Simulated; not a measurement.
# CO on Ir(111), fcc start, 2x2 cell: work function, bands and core levels, part 2 of 3

Aim: how the adsorbate changes the work function, the valence spectrum and the core levels in CO on Ir(111), fcc start, 2x2 cell.

DFT, PBE, plane-wave PAW, scalar-relativistic; PAW set soft_1 (the session's first sound run).

So far, work function, upper face (eV): step 2 (the clean face) 5.48; step 3 (relaxing the atoms) 6.38.

## (4) Bands by layer

This is the main run. States are solved along the surface zone's path and weighed by where they lie along the normal, since photoemission sees the top layers. The cell holds 4 small cells, so the bands are unfolded.

Input file input.yaml:

```yaml
crystal:
  lattice:
    - [5.4730064864, 0.0, 0.0]
    - [2.7365032432, 4.7397626523, 0.0]
    - [0.0, 0.0, 24.0130366253]
  atoms:
    - { symbol: O, position: [0.2574678105, 0.2574568319, 0.7040143788] }
    - { symbol: C, position: [0.2533206142, 0.253311327, 0.6549333084] }
    - { symbol: Ir, position: [-0.0056368248, -0.0055912398, 0.5872091068] }
    - { symbol: Ir, position: [0.4997877517, -0.005641686, 0.5921660271] }
    - { symbol: Ir, position: [-0.00570714, 0.4998316315, 0.5921684146] }
    - { symbol: Ir, position: [0.5029996917, 0.5030639516, 0.5882420263] }
    - { symbol: Ir, position: [0.833365542, 0.3328936892, 0.4967550146] }
    - { symbol: Ir, position: [0.3331809997, 0.3332311379, 0.4973100333] }
    - { symbol: Ir, position: [0.8346890784, 0.8347572645, 0.4963002627] }
    - { symbol: Ir, position: [0.3328309508, 0.833413741, 0.496753283] }
    - { symbol: Ir, position: [0.166666667, 0.166666667, 0.405377533] }
    - { symbol: Ir, position: [0.666666667, 0.166666667, 0.405377533] }
    - { symbol: Ir, position: [0.166666667, 0.666666667, 0.405377533] }
    - { symbol: Ir, position: [0.666666667, 0.666666667, 0.405377533] }
    - { symbol: Ir, position: [0.0, 0.0, 0.312330344] }
    - { symbol: Ir, position: [0.5, 0.0, 0.312330344] }
    - { symbol: Ir, position: [0.0, 0.5, 0.312330344] }
    - { symbol: Ir, position: [0.5, 0.5, 0.312330344] }
kpoints:
  mp_grid: { grid: [12, 12, 1] }
scf:
  occupations: { method: fermi_dirac, width: 0.05 }
  n_extra_bands: 18
hamiltonian:
  xc: pbe
  pseudopotentials: { kind: paw, paw: { folder: soft_1 } }
output:
  forces: true
  write_potential: true
  volumetric_format: []
  dos:
    projected:
      site_lists:
        adsorbate: [0, 1]
        layer_1: [2, 3, 4, 5]
        layer_2: [6, 7, 8, 9]
        layer_3: [10, 11, 12, 13]
        other_layers: [14, 15, 16, 17]
    de: 0.05
    e_range: [-30, 12]
    method: { smearing: { sigma: 0.15, scheme: gaussian } }
  eigenstates:
    kpoints:
      - [0.33333333, -0.33333333, 0.0]
      - [0.25, -0.375, 0.0]
      - [0.16666667, -0.41666667, 0.0]
      - [0.08333333, -0.45833333, 0.0]
      - [0.0, 0.5, 0.0]
      - [-0.08333333, 0.45833333, 0.0]
      # [... 29 more points ...]
      - [0.25, 0.5, 0.0]
      - [0.29166667, -0.41666667, 0.0]
    e_range: [-8.0, 4.0]
    unfold:
      supercell_matrix: [[2, 0, 0], [0, 2, 0], [0, 0, 1]]
      layers:
        axis: 3
        edges: [0.145754, 0.42822, 0.42832, 0.568487, 0.568587, 0.870589]
efield:
  axis: 3
  dipole_correction: true
```

Run with:

```sh
$ dft run input.yaml --threads 8 --pin off --max-ram 40960MiB --backend cuda --events-out ev --progress --plain --runs-dir out
```

Numbers of over 12 decimals in the logs are rounded to 6 here.

The log of the run:

```text
[...]
Crystal: 18 atoms, lattice volume = 622.916 Å³
Basis set: ecut = 420 eV, 12075 PW (Γ), exchange–correlation on 80×80×324 points (8 copies of the dense FFT grid, shifted against one another)
Bands: 159, of which v1, the nominal top of the filled ones, is band 141 counted from 1 (140 counted from 0)
Symmetry: 1 space group operations
[...]
k-points: 74 of 144 (time reversal used)
[...]
SCF iter   1: F=—  HF=-191802.901986 eV  |F-HF|=—  |Δ(HF+E_count)|=         —  Δρ=4.14e-2  dr2=1.24e1  ethr=3.10e-3  p=-0.000 e·Å  D=-3.69e-8 V/Å  ΔV_dip=0.00 eV  dr2_dipole=1.54e0  V_vac-E_F(+/−)=6.58/6.58 eV  ⟨swp⟩=8.1  Hψ=52475  notcnv=0  defer=7
[...]
SCF iter   6: F=—  HF=-191800.227095 eV  |F-HF|=—  |Δ(HF+E_count)|=   3.63e-3  Δρ=2.46e-4  dr2=6.06e-4  ethr=1.20e-6  p=-0.127 e·Å  D=-3.70e-2 V/Å  ΔV_dip=0.89 eV  dr2_dipole=8.75e-5  V_vac-E_F(+/−)=6.41/5.52 eV  ⟨swp⟩=3.3  Hψ=21740  notcnv=0  defer=55
[...]
SCF 1 converged in 11 iterations: F = -191800.229024 eV  dr2 = 1.75e-8
[...]
SCF converged after 11 iterations
[...]
```

Elapsed: 9.1 s, on 1 × NVIDIA GB200 with 8 threads of Arm Neoverse V2, shared host; peak memory 4.7 GiB; 44 s of CPU time.

This step gave:

```yaml
free_energy: -191800.2290 eV
energy_at_zero_smearing: -191800.1505 eV
smearing_term_ts: 0.1570 eV
fermi_energy: 5.890 eV
share_of_occupied_states_in_no_projected_shell: 0.0204 of the occupied states in the window
dos_at_the_fermi_level: 19.34 states/eV/cell
work_function_upper_face: 6.396 eV
work_function_lower_face: 5.496 eV
```

A(k,E), total over k along the path and E. Zero: Fermi level.

Ten even steps from '_' (0.1 eV⁻¹) to '@' (8.7 eV⁻¹), each cell a mean:
```
________..::______..________..__..________::::--..__________
____..........______....__..__..______..::========::..______
..::::::::==........::::----::::::::------++++++------::....
++--::....----::::--::::::::......::..::==++::::--==----==++
::........::--::......::====::::--::::==++::..::..::--::::::
......____..--==--------------::..::--==::--==----::..::....
__....----::::--::::--==++++==--::--====::::..__..--::::::..
==--------::::::--::++==----======----..::..______..::..::==
::::::....::----++++..______..--====--::--..::::::::----::::
__..........::======..______..--====::--..::::::..__..--::__
++====------==------++******++======--::......::::::....--==
::::--==--....::--####**++++**##++==++==::::......--------::
--::....::----==++==++%%@@@@**======::::==----::::::--::::--
::------======--..::++++==++++--......--::::::--::....::--::
......::----::..--==::______..--==--::..________............
======--::::--==--..____________::....::....______..::==--==
--==========--..__________________................::--======
++==--::::::----..________________..::--::......::::::----++
::--==----::..::::______________..::::----::::----::----==::
____..::--::....::::__________..::....::----------------..__
__________......__::::______..::..__..::::::::::--==..______
________________..__..------::__....__..::::----::__________
```
Columns: k along the path (Å⁻¹) from 0 to 3.62; rows upwards: E (eV) from -7.7 to 1.82.

A(k,E), top over k along the path and E. Zero: Fermi level.

Ten even steps from '_' (0.03 eV⁻¹) to '@' (2.08 eV⁻¹), each cell a mean:
```
________..::______..____________..________::::--::__________
________......______..____..__..______..::==**++==..________
__......::--..........::::::::::....::::--++--::::--::....__
::::......::::..::::::::::::......::..::++--::..::--::::::::
::........::==....__..::====::----::::++==::::::....--::::::
::::::____..--++----::--::::--::..::====----++====::......::
......::::::::==--::--========::::==++--::::..__::----::....
----------::::::--::==--::::--======--..::..______::::::::--
..........::::--++++..........--====::::==....::..::==::....
............::--==++::........--++::::--..::::::..__..==::..
==++==--::------::--%%##++**##++------::..__..........::====
++++**##++::..::::==**%%@@@@##++----==::....____..::::--==++
==--::::====--==++++----------==++++::..::..........::::====
----------==++==::..::::::::::........::..............::----
........------........________........____________..____....
....::::::::::::::..____________......::............::--::..
::::::::..............______............::::::..::::--::::::
::::::::::::::::..................::::----------==----::::::
----------------::::..______....----::--::::::::------------
..::::----::::::--::::......::::--------==========--::::::..
____________......::--......::--..__..................______
____________________..------::____..______........__________
```
Columns: k along the path (Å⁻¹) from 0 to 3.62; rows upwards: E (eV) from -7.7 to 1.82.

A(k,E), middle over k along the path and E. Zero: Fermi level.

Values in eV⁻¹, 12 rows by 16 columns, each cell a mean:
```
0.06 0.25 0.44 0.24 0.17 0.25 0.18 0.23 0.26 0.09 0.23 0.62 0.67 0.36 0.12 0.06
0.98 0.75 0.79 0.67 0.61 0.56 0.67 0.62 0.51 0.64 0.70 1.49 1.38 1.16 1.00 1.00
0.60 0.38 0.43 0.83 0.47 0.53 0.70 0.67 0.60 0.51 1.06 0.70 0.53 0.65 0.71 0.61
0.41 0.67 0.65 0.67 0.75 0.95 1.53 1.24 0.71 0.80 0.90 0.55 0.38 0.51 0.56 0.48
1.00 0.83 0.74 0.88 0.96 0.85 0.48 0.66 0.86 1.01 0.69 0.46 0.50 0.44 0.59 0.91
0.21 0.35 0.57 0.93 1.22 0.65 0.56 0.57 0.94 0.93 0.52 0.56 0.73 0.56 0.31 0.21
0.42 0.45 0.48 0.58 1.20 2.17 2.30 2.24 1.93 1.42 1.37 1.29 0.89 1.02 0.90 0.45
0.72 0.80 1.00 0.74 0.75 1.62 1.63 1.69 1.31 0.70 0.82 0.63 0.72 0.76 0.63 0.73
1.75 1.66 1.09 1.13 1.21 0.25 0.10 0.11 0.53 0.86 0.42 0.33 0.28 0.44 1.11 1.65
1.82 1.12 1.25 1.28 0.37 0.07 0.05 0.05 0.11 0.65 0.65 0.38 0.37 0.48 1.02 1.83
0.49 1.16 1.10 0.46 0.52 0.18 0.06 0.08 0.38 0.54 0.76 0.90 0.87 0.99 1.39 0.54
0.05 0.06 0.32 0.44 0.38 0.41 0.45 0.46 0.35 0.42 0.81 1.25 1.31 1.11 0.13 0.05
```
Columns: k along the path (Å⁻¹) from 0 to 3.62; rows upwards: E (eV) from -7.7 to 1.82.

A(k,E), bottom over k along the path and E. Zero: Fermi level.

Ten even steps from '0' (0.02 eV⁻¹) to '9' (3.82 eV⁻¹), each cell a mean:
```
000012000101001010000244100000
001211100011010100013544421000
122234111123433222334555443221
542113523323321112135632354455
211122331113542332356222223222
011001344334343212442343321210
112343342245555323442200132221
443321223353235544322000013124
222112335510001354323122223422
001111255420001344241222101330
877544433368887444531012221147
233541123775456854532210134442
221124455458996445224322223222
233444431245445310132233211232
111233223420001343210000111111
555322343000000011221100013445
444444310000000001101111123444
432222320000000001222111132224
123321122000000003233344322221
000111102200000131112222222100
000000010130002300112211231000
000000001013442011001222200000
```
Columns: k along the path (Å⁻¹) from 0 to 3.62; rows upwards: E (eV) from -7.7 to 1.82.

Peaks of A(k,E) at the labelled points: for each region the eleven nearest the zero at most, each over 6 % of that point's highest, less those above the energy where the solved bands run out; weight and spread sum the levels within three half widths or 0.3 eV, so near peaks share levels. Peaks of the spectral function, the first 40 of 119 rows:

| point | weight on | E (eV) | A (1/eV) | weight near the peak | rms spread of levels (eV) |
| --- | --- | --- | --- | --- | --- |
| K | total | -4.86 | 5.084 | 1.922 | 0.101 |
| K | total | -4.68 | 4.223 | 1.941 | 0.104 |
| K | total | -3.78 | 6.546 | 2.194 | 0.083 |
| K | total | -3.44 | 1.627 | 0.53 | 0.132 |
| K | total | -3.12 | 3.582 | 2.645 | 0.119 |
| K | total | -2.84 | 8.841 | 3.192 | 0.136 |
| K | total | -2.28 | 0.953 | 0.176 | 0.098 |
| K | total | -1.74 | 4.336 | 1.23 | 0.103 |
| K | total | -1.34 | 5.984 | 1.946 | 0.077 |
| K | total | -0.24 | 2.657 | 0.919 | 0.1 |
| K | total | 0.38 | 6.948 | 2.782 | 0.096 |
| K | top | -3.12 | 2.434 | 0.579 | 0.036 |
| K | top | -2.72 | 1.35 | 0.485 | 0.073 |
| K | top | -2.28 | 0.525 | 0.143 | 0.095 |
| K | top | -2.08 | 0.345 | 0.176 | 0.144 |
| K | top | -1.38 | 1.336 | 0.407 | 0.06 |
| K | top | -0.9 | 0.254 | 0.093 | 0.175 |
| K | top | -0.26 | 0.904 | 0.37 | 0.111 |
| K | top | 0.3 | 0.905 | 0.365 | 0.114 |
| K | top | 1.18 | 0.205 | 0.067 | 0.097 |
| K | middle | -5.92 | 5.974 | 1.821 | 0.096 |
| K | middle | -5.18 | 3.191 | 0.889 | 0.078 |
| K | middle | -4.84 | 1.606 | 0.896 | 0.113 |
| K | middle | -4.66 | 2.401 | 0.794 | 0.086 |
| K | middle | -3.78 | 2.091 | 0.673 | 0.069 |
| K | middle | -3.12 | 0.365 | 0.08 | 0.093 |
| K | middle | -1.74 | 2.176 | 0.631 | 0.095 |
| K | middle | -1.38 | 1.864 | 0.566 | 0.064 |
| K | middle | -0.26 | 0.71 | 0.245 | 0.1 |
| K | middle | 0.36 | 2.828 | 1.117 | 0.102 |
| K | bottom | -5.92 | 3.597 | 1.04 | 0.079 |
| K | bottom | -5.16 | 3.97 | 0.976 | 0.039 |
| K | bottom | -4.86 | 3.265 | 0.936 | 0.076 |
| K | bottom | -3.78 | 2.853 | 0.889 | 0.062 |
| K | bottom | -2.84 | 7.637 | 2 | 0.032 |
| K | bottom | -1.74 | 1.891 | 0.448 | 0.049 |
| K | bottom | -1.3 | 3.575 | 0.936 | 0.04 |
| K | bottom | -0.24 | 1.07 | 0.304 | 0.082 |
| K | bottom | 0.4 | 3.446 | 1.334 | 0.093 |
| Γ | total | -6.76 | 0.831 | 0.224 | 0.046 |

The DOS has structure finer than the step of the table below, so its rows give means over 1 eV, whole bins alone (the curve runs from -24.3 to 1.88 eV). Peaks (eV: height): total -3.4: 29.8, -2.0: 27.1, -1.1: 22.3, 0.7: 24.0; Ir 5d -3.4: 27.4, -2.0: 24.9, -1.2: 19.9, 0.7: 22.4; Ir 6s -7.4: 4.06, -2.7: 1.49, 1.5: 1.36; O 2p -22.3: 0.541, -10.2: 0.278, -6.6: 2.15, -1.2: 0.489; Ir 6p* -4.8: 0.474, -2.9: 0.786, -1.9: 0.778, -1.1: 0.730.

* holds the states left over by the projection beside any projected weight of its own. Table of DOS by E, zero at the Fermi level; means over each step; 7 of 8 lines; values in states/eV/cell:

| E (eV) | total | Ir 5d | Ir 6s | O 2p | Ir 6p* | C 2p | C 2s |
| --- | --- | --- | --- | --- | --- | --- | --- |
| -23 | 0.284 | 9.3e-4 | 0.00187 | 0.0226 | 3.2e-5 | 0.0426 | 0.0486 |
| -22 | 1.72 | 0.00563 | 0.0113 | 0.137 | 1.9e-4 | 0.258 | 0.294 |
| -21 | 0 | 0 | 0 | 0 | 0 | 0 | 0 |
| -20 | 0 | 0 | 0 | 0 | 0 | 0 | 0 |
| -19 | 0 | 0 | 0 | 0 | 0 | 0 | 0 |
| -18 | 0 | 0 | 0 | 0 | 0 | 0 | 0 |
| -17 | 0 | 0 | 0 | 0 | 0 | 0 | 0 |
| -16 | 0 | 0 | 0 | 0 | 0 | 0 | 0 |
| -15 | 0 | 0 | 0 | 0 | 0 | 0 | 0 |
| -14 | 0 | 0 | 0 | 0 | 0 | 0 | 0 |
| -13 | 0 | 0 | 0 | 0 | 0 | 0 | 0 |
| -12 | 0 | 0 | 0 | 0 | 0 | 0 | 0 |
| -11 | 0.497 | 0.0663 | 0.197 | 0.0221 | 0.00417 | 0.0729 | 0.111 |
| -10 | 2.08 | 0.270 | 0.779 | 0.117 | 0.0262 | 0.284 | 0.498 |
| -9 | 1.21 | 0.0945 | 1.04 | 0.0118 | 0.0236 | 0.00772 | 0.0241 |
| -8 | 3.24 | 0.925 | 2.14 | 0.0477 | 0.0626 | 0.0216 | 0.0247 |
| -7 | 14.9 | 9.31 | 3.54 | 1.06 | 0.192 | 0.481 | 0.0220 |
| -6 | 18.8 | 14.0 | 2.01 | 1.28 | 0.286 | 1.11 | 0.0216 |
| -5 | 17.5 | 15.5 | 0.772 | 0.512 | 0.393 | 0.259 | 0.0359 |
| -4 | 20.3 | 18.4 | 1.03 | 0.228 | 0.524 | 0.0438 | 0.0244 |
| -3 | 25.7 | 23.2 | 1.37 | 0.342 | 0.696 | 0.0227 | 0.0279 |
| -2 | 18.6 | 16.7 | 0.972 | 0.285 | 0.583 | 0.0294 | 0.0234 |
| -1 | 20.8 | 18.7 | 0.973 | 0.345 | 0.669 | 0.0863 | 0.0218 |
| 0 | 19.0 | 17.5 | 0.763 | 0.162 | 0.487 | 0.0891 | 0.0317 |
| 1 | 16.8 | 15.1 | 1.07 | 0.0694 | 0.452 | 0.0800 | 0.0480 |

This run's widths, added to any smearing of the DOS itself: Gaussian 0.15 eV, Lorentzian 0.05 eV plus 0.05 an eV of depth. The intensity by binding energy, zero at the Fermi level; values in % of the maximum within 13 eV:

| binding energy (eV) | 21.2 eV | 40.8 eV | 1486.7 eV | 5414.7 eV | 5950 eV |
| --- | --- | --- | --- | --- | --- |
| -1 | 1.23 | 0.997 | 1.20 | 1.21 | 1.21 |
| 0 | 33.5 | 24.2 | 35.3 | 35.4 | 35.4 |
| 1 | 74.5 | 57.5 | 75.9 | 76.4 | 76.5 |
| 2 | 80.2 | 61.0 | 84.0 | 83.6 | 83.6 |
| 3 | 86.3 | 64.2 | 92.5 | 93.1 | 93.2 |
| 4 | 68.5 | 48.6 | 73.6 | 73.9 | 73.9 |
| 5 | 69.9 | 57.2 | 62.2 | 62.6 | 62.7 |
| 6 | 91.2 | 86.9 | 53.6 | 55.4 | 55.7 |
| 7 | 56.5 | 59.1 | 36.9 | 38.7 | 39.2 |
| 8 | 9.10 | 9.24 | 7.74 | 9.35 | 9.67 |
| 9 | 3.08 | 4.72 | 2.83 | 3.58 | 3.74 |
| 10 | - | 17.5 | 3.85 | 3.45 | 3.55 |
| 11 | - | 6.34 | 1.60 | 1.45 | 1.48 |
| 12 | - | 1.42 | 0.566 | 0.552 | 0.560 |
| 13 | - | 0.762 | 0.370 | 0.364 | 0.368 |
| 14 | - | 0.536 | 0.279 | 0.271 | 0.274 |
| 15 | - | 0.436 | 0.226 | 0.215 | 0.217 |
| 16 | - | 0.398 | 0.196 | 0.178 | 0.179 |
| 17 | - | 0.409 | 0.181 | 0.154 | 0.155 |
| 18 | - | 0.479 | 0.183 | 0.141 | 0.141 |
| 19 | - | 0.663 | 0.213 | 0.141 | 0.140 |
| 20 | - | 1.16 | 0.314 | 0.168 | 0.167 |
| 21 | - | 2.93 | 0.701 | 0.300 | 0.294 |
| 22 | - | 13.0 | 2.93 | 1.09 | 1.06 |
| 23 | - | 8.52 | 1.93 | 0.728 | 0.710 |
| 24 | - | 2.13 | 0.509 | 0.216 | 0.212 |

Maxima picked by a test of local sharpness, so broad peaks and shoulders can be missing; peaks within 0.45 eV of a curve's cut are left out. Valence peaks, by row:

| photon energy (eV) | binding energy (eV) | height (% of the maximum within 13 eV) | main shell | its share (%) |
| --- | --- | --- | --- | --- |
| 21.2 | 6.3 | 100 | Ir 5d | 39.91 |
| 21.2 | 3.3 | 91.64 | Ir 5d | 90.38 |
| 21.2 | 2 | 81.41 | Ir 5d | 88.71 |
| 21.2 | 1.2 | 76.74 | Ir 5d | 83.32 |
| 40.8 | 22.35 | 17.29 | O 2s | 43.52 |
| 40.8 | 10.25 | 23.27 | C 2s | 36.65 |
| 40.8 | 6.45 | 100 | O 2p | 53.8 |
| 40.8 | 3.25 | 65.49 | Ir 5d | 78.31 |
| 40.8 | 2 | 61.86 | Ir 5d | 76.09 |
| 40.8 | 1.2 | 60.45 | Ir 5d | 67.49 |
| 1487 | 10.25 | 4.645 | Ir 5d | 53.02 |
| 1487 | 4.85 | 63.45 | Ir 5d | 98.6 |
| 1487 | 3.35 | 100 | Ir 5d | 98.83 |
| 1487 | 2 | 85.28 | Ir 5d | 98.87 |
| 1487 | 1.15 | 76.75 | Ir 5d | 98.7 |
| 1487 | 0.75 | 77.56 | Ir 5d | 98.83 |
| 5415 | 6.15 | 55.58 | Ir 5d | 93.59 |
| 5415 | 4.85 | 64.01 | Ir 5d | 97.6 |
| 5415 | 3.35 | 100 | Ir 5d | 97.62 |
| 5415 | 2 | 84.83 | Ir 5d | 97.72 |
| 5415 | 1.15 | 77.1 | Ir 5d | 97.42 |
| 5415 | 0.75 | 77.53 | Ir 5d | 97.61 |
| 5950 | 6.15 | 55.85 | Ir 5d | 92.99 |
| 5950 | 4.85 | 64.03 | Ir 5d | 97.37 |
| 5950 | 3.35 | 100 | Ir 5d | 97.38 |
| 5950 | 2 | 84.81 | Ir 5d | 97.49 |
| 5950 | 1.15 | 77.14 | Ir 5d | 97.16 |
| 5950 | 0.8 | 77.54 | Ir 5d | 97.33 |

The planar mean, electrostatic potential oscillates, so the rows of the table below give means over windows of 1 Å about each position, cut where the curve ends. Its maxima inside the range that stand out by 2 % of the span (Å: eV): 8.6: -1.46, 10.8: -2.16, 13.0: -1.59. Its minima: 7.6: -24.6, 9.8: -25.2, 11.9: -25.0, 14.2: -24.6.

From the Fermi level. The planar mean, electrostatic potential by z; means over each step:

| z (Å) | planar mean, electrostatic potential (eV) |
| --- | --- |
| 0 | 5.92 |
| 1 | 5.65 |
| 2 | 5.50 |
| 3 | 5.50 |
| 4 | 5.49 |
| 5 | 5.38 |
| 6 | 3.63 |
| 7 | -13.9 |
| 8 | -14.4 |
| 9 | -9.67 |
| 10 | -19.6 |
| 11 | -6.93 |
| 12 | -21.5 |
| 13 | -5.32 |
| 14 | -20.4 |
| 15 | -6.71 |
| 16 | 2.06 |
| 17 | 3.78 |
| 18 | 6.20 |
| 19 | 6.39 |
| 20 | 6.40 |
| 21 | 6.40 |
| 22 | 6.40 |
| 23 | 6.35 |

(Part 2 of 3 ends here.)

[Logs are printed without paths, hosts, clocks, repeated set-up lines and the standing remarks that a program may print on its own settings, such as how far it seeks lower states.]

[Hosts, paths, dates, database ids (printed as entryN), source tags and the programs' standing remarks are cut or masked in the printed files.]

[Maps of the electrostatic potential energy from the program leave out the sawtooth potential of an applied field or a dipole correction, so their vacuum need not be flat; work functions include it.]
